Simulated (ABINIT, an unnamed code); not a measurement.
# AlGaP2 (zincblende [001] superlattice) (P-4m2): one GW calculation in two programs, part 2 of 2

Wanted: a cross-check of GW on AlGaP2 (zincblende [001] superlattice) (P-4m2) between programs and kinds of potentials.

ABINIT 10.8.3 and the unnamed code; LDA and many-body steps on it, plane waves. Known limits of the many-body steps: not at the basis limit; no spin-orbit coupling; coarse k mesh.

So far. Step 4 (ABINIT, norm-conserving, Godby-Needs plasmon pole): The gap on the mesh goes from 1.44 eV to 2.27 eV, a correction of +0.83 eV. Step 5 (unnamed code, norm-conserving, Godby-Needs plasmon pole): Against G0W0 in ABINIT (4×4×4 mesh, 128 bands, screening to 176.9 eV, Godby-Needs plasmon pole), the gap moves by −0.013 eV.

The structure was built from a prototype and need not be the compound's stable phase.

## Step 6: unnamed code, PAW, contour deformation

This step: G0W0 on LDA, plane waves, PAW.

input.yaml reads:

```yaml
crystal:
  lattice:
    - [3.8317974783, 0.0, 0.0]
    - [0.0, 3.8317974783, 0.0]
    - [0.0, 0.0, 5.4048412169]
  atoms:
    - { symbol: Ga, position: [0.0, 0.0, 0.125] }
    - { symbol: P, position: [0.5, 0.0, 0.3742491721] }
    - { symbol: Al, position: [0.5, 0.5, 0.625] }
    - { symbol: P, position: [0.0, 0.5, 0.8757508279] }
kpoints:
  mp_grid: { grid: [4, 4, 4] }
hamiltonian:
  xc: lda
scf:
  occupations: { method: fixed }
gw:
  n_empty_bands: 111
  ecut_chi: 176.87
  qp_bands: [v2, c2]
  qp_kpoints: [[0.0, 0.0, 0.0], [0.5, 0.5, 0.0]]
  screening: { model: contour_deformation }
```

On the command line:

```bash
$ dft run input.yaml --threads 4 --pin off --max-ram 14745MiB --backend cpu --events-out ev --progress --plain --runs-dir out
```

Numbers of over 12 decimals in the logs are rounded to 6 here.

The log of the run:

```text
[...]
Crystal: 4 atoms, lattice volume = 79.358 Å³
Basis set: ecut = 420 eV, 1523 PW (Γ)
Bands: 17, of which v1, the nominal top of the filled ones, is band 13 counted from 1 (12 counted from 0)
Symmetry: 8 space group operations
[...]
k-points: 18 of 64 (time reversal used)
[...]
SCF iter   1: F=—  HF=-5673.713453 eV  |F-HF|=—  |Δ(HF+E_count)|=         —  Δρ=5.16e-3  dr2=1.88e-2  ethr=1.77e-3  ⟨swp⟩=5.0  Hψ=1502  notcnv=0  defer=32
[...]
SCF iter   7: F=-5673.705018 eV  HF=-5673.705018 eV  |F-HF|=3.09e-10  |Δ(HF+E_count)|=   2.88e-9  Δρ=4.33e-6  dr2=8.73e-9  ethr=3.85e-10  ⟨swp⟩=7.9  Hψ=1457  notcnv=0
SCF 1 converged in 7 iterations: F = -5673.705018 eV  dr2 = 8.73e-9
[...]
NSCF: frozen V_eff on 18 k-points
G₀W₀ screening: q 1/18
[... further progress lines ...]
SCF converged after 7 iterations
Free energy (F): -5673.705018 eV
[...]
Internal energy: -5673.705018 eV  (E = F + TS)
E sigma→0 (E₀):  -5673.705018 eV
Fermi energy:    6.115658 eV
[...]
--- Band table (eV; the first three rows and the last of 18) ---
  k-point 0: bands = [... 9 lower, 3.6282, 6.0683, 6.1157, 6.1157, 7.5903, 7.8318, 8.9224, 10.2442]
  k-point 1: bands = [... 9 lower, 3.8670, 4.7993, 5.5395, 5.5395, 7.6925, 8.5882, 9.5500, 10.0324]
  k-point 2: bands = [... 9 lower, 4.4185, 4.4185, 4.7218, 4.7218, 8.2708, 8.6177, 9.9298, 9.9629]
  k-point 17: bands = [... 9 lower, 2.4842, 2.7281, 2.8567, 2.8567, 10.5031, 10.5031, 11.2771, 11.8146]
--- G₀W₀: contour deformation, 6 samples at zero and on the imaginary axis and 1 off it, 64 q-points, 111 empty bands' worth ---
[...]
0    12      6.1157   -16.6773     1.5243   -14.8945  0.7623     5.8564     5.8571  root
     0    13      6.1157   -16.6773     1.5243   -14.8945  0.7623     5.8564     5.8571  root
     0    14      7.5903    -6.6292    -3.6895   -10.6919  0.7876     7.9651     7.9635  root
     0    15      7.8318    -8.0301    -3.8349   -12.5010  0.7828     8.4724     8.4678  root
    15    12      3.6398   -15.8564     2.2836   -13.2233  0.7410     3.2881     3.2903  root
    15    13      3.7041   -15.7916     2.3869   -12.9999  0.7379     3.2963     3.2992  root
    15    14      7.5351    -6.2070    -3.6472   -10.2214  0.7906     7.9037     7.9023  root
    15    15      7.5351    -6.2070    -3.6472   -10.2214  0.7906     7.9037     7.9023  root
```

Elapsed: 42 s, on 4 threads of Arm Neoverse V2, shared host; peak memory 0.57 GiB.

Numbers from this step:

```
G0W0 gap on the points computed : 2.045 eV
starting gap on the mesh        : 1.419 eV
Z at the valence top            : 0.7623
Z at the conduction bottom      : 0.7906
k of the valence top            : 0, 0, 0
k of the conduction bottom      : -0.5, -0.5, 0
gap by the linearised equation  : 2.047 eV
```

Against G0W0 in ABINIT (4×4×4 mesh, 128 bands, screening to 176.9 eV, Godby-Needs plasmon pole), the gap moves by −0.225 eV.

## Step 7: unnamed code, norm-conserving, contour deformation

This step: G0W0 on LDA, plane waves, norm-conserving pseudopotentials.

Edit input.yaml of step 6 so:

```diff
@@ -14,2 +14,3 @@
   xc: lda
+  pseudopotentials: { kind: nc, accuracy: stringent }
 scf:
@@ -22 +23,4 @@
   screening: { model: contour_deformation }
+  pair_densities: pseudo
+basis:
+  ecutwfc: 1224.51
```

The log of the run:

```text
[...]
Crystal: 4 atoms, lattice volume = 79.358 Å³
Basis set: ecut = 1224.51 eV, 7731 PW (Γ)
Bands: 21, of which v1, the nominal top of the filled ones, is band 17 counted from 1 (16 counted from 0)
Symmetry: 8 space group operations
[...]
k-points: 18 of 64 (time reversal used)
[...]
0    18      8.1486    -5.6587    -3.6937    -9.5958  0.7869     8.3926     8.3920  root
     0    19      8.3851    -7.0017    -3.8155   -11.3150  0.7818     8.8857     8.8829  root
    15    16      4.1910   -14.4057     2.3410   -11.4770  0.7391     3.5966     3.6034  root
    15    17      4.2523   -14.1461     2.4585   -10.9862  0.7356     3.5410     3.5510  root
    15    18      8.0950    -5.4122    -3.6453    -9.3144  0.7899     8.3527     8.3520  root
    15    19      8.0950    -5.4122    -3.6453    -9.3144  0.7899     8.3527     8.3520  root
[key lines of the parts left out:]
SCF converged after 8 iterations
Free energy (F): -7191.527509 eV
Fermi energy:    6.667079 eV
```

Elapsed: 92 s, on 4 threads; peak memory 1.3 GiB; 5.9 min of CPU time.

This step gave:

* G0W0 gap on the points computed: 2.279 eV
* starting gap on the mesh: 1.428 eV
* k of the valence top: 0, 0, 0
* k of the conduction bottom: -0.5, -0.5, 0
* gap by the linearised equation: 2.283 eV

Against G0W0 in the unnamed code (4×4×4 mesh, 124 bands, screening to 176.87 eV, contour deformation), the gap moves by +0.234 eV.

## Step 8: Side by side

Times are wall times on the hardware named with each run, good to a factor of about two. A run's time includes the screening step that it read.

| run | mesh | bands | screening cutoff (eV) | DFT gap (eV) | gap on the mesh (eV) | direct (eV) | ε∞ used | time |
| --- | --- | --- | --- | --- | --- | --- | --- | --- |
| ABINIT, norm-conserving, Godby-Needs plasmon pole | 4×4×4 | 128 | 176.9 | 1.440 | 2.270 | 2.317 | 11.06 | - |
| unnamed code, norm-conserving, Godby-Needs plasmon pole | 4×4×4 | 128 | 176.87 | 1.428 | 2.257 | - | 11.37 | 57 s |
| unnamed code, PAW, contour deformation | 4×4×4 | 124 | 176.87 | 1.419 | 2.045 | - | 11.37 | 42 s |
| unnamed code, norm-conserving, contour deformation | 4×4×4 | 128 | 176.87 | 1.428 | 2.279 | - | 11.37 | 92 s |

## Step 9: What came out

```
ABINIT, norm-conserving, Godby-Needs plasmon pole : 2.270 eV
unnamed code, norm-conserving, Godby-Needs plasmon pole : 2.257 eV
unnamed code, PAW, contour deformation                  : 2.045 eV
unnamed code, norm-conserving, contour deformation      : 2.279 eV
known limits                                      : not at the basis limit; no spin-orbit coupling; coarse k mesh
```

**Reading.** The unnamed code, norm-conserving, Godby-Needs plasmon pole lies −0.013 eV from ABINIT, norm-conserving, Godby-Needs plasmon pole; the starts differ by −0.012 eV and the shifts by −0.001 eV. The unnamed code, PAW, contour deformation lies −0.225 eV from ABINIT, norm-conserving, Godby-Needs plasmon pole; the starts differ by −0.020 eV and the shifts by −0.205 eV. The unnamed code, norm-conserving, contour deformation lies +0.009 eV from ABINIT, norm-conserving, Godby-Needs plasmon pole; the starts differ by −0.012 eV and the shifts by +0.021 eV. The unnamed code solves the quasiparticle equation for its root while ABINIT linearises it; linearised, the unnamed code gives 2.283 eV, +0.013 eV from ABINIT. Rows with PAW differ in potentials and in the treatment of core-valence exchange; only pairs with norm-conserving files and the same frequency model test the programs themselves. The unnamed code builds its density on the GW mesh itself and its time holds the whole chain; ABINIT read a density from a denser mesh. Bands and cutoff are finite, so the gap is not at the basis limit. The miss can reach some tenths of an eV and take either sign; the mesh is an error of its own. In the G0W0 runs levels were corrected at 2 k points alone, so a gap called «on the mesh» is the least over those, and an edge elsewhere would be missed. The 4×4×4 mesh is coarse for this cell (its supercell is 15 Å along the shortest edge). The RPA ε∞ on it, from the LDA start, is 10.08 and 12.01; such meshes misread the long-range screening, most where the gap is narrow. The many-body steps are scalar-relativistic: spin-orbit coupling is not in them.

[Paths, hosts, dates, memory and timing lines, banners, echoed tables and standing remarks are left out of the program output.]

[Logs are printed without paths, hosts, clocks, repeated set-up lines and the standing remarks that a program may print on its own settings, such as how far it seeks lower states.]

[Runs of the session that timed out or met a known fault of the program may be left out.]

[Hosts, paths, dates, database ids (printed as entryN), source tags and the programs' standing remarks are cut or masked in the printed files.]

[G0W0 gaps are taken among the corrected bands and points alone; a level outside them can change the order at an edge.]

[Where the unnamed code stands beside ABINIT at settings called matched, ABINIT's density can come from a denser mesh and the files from another edition; pairs whose starting gaps differed by over 0.03 eV were left out, so agreement reads better than it is.]
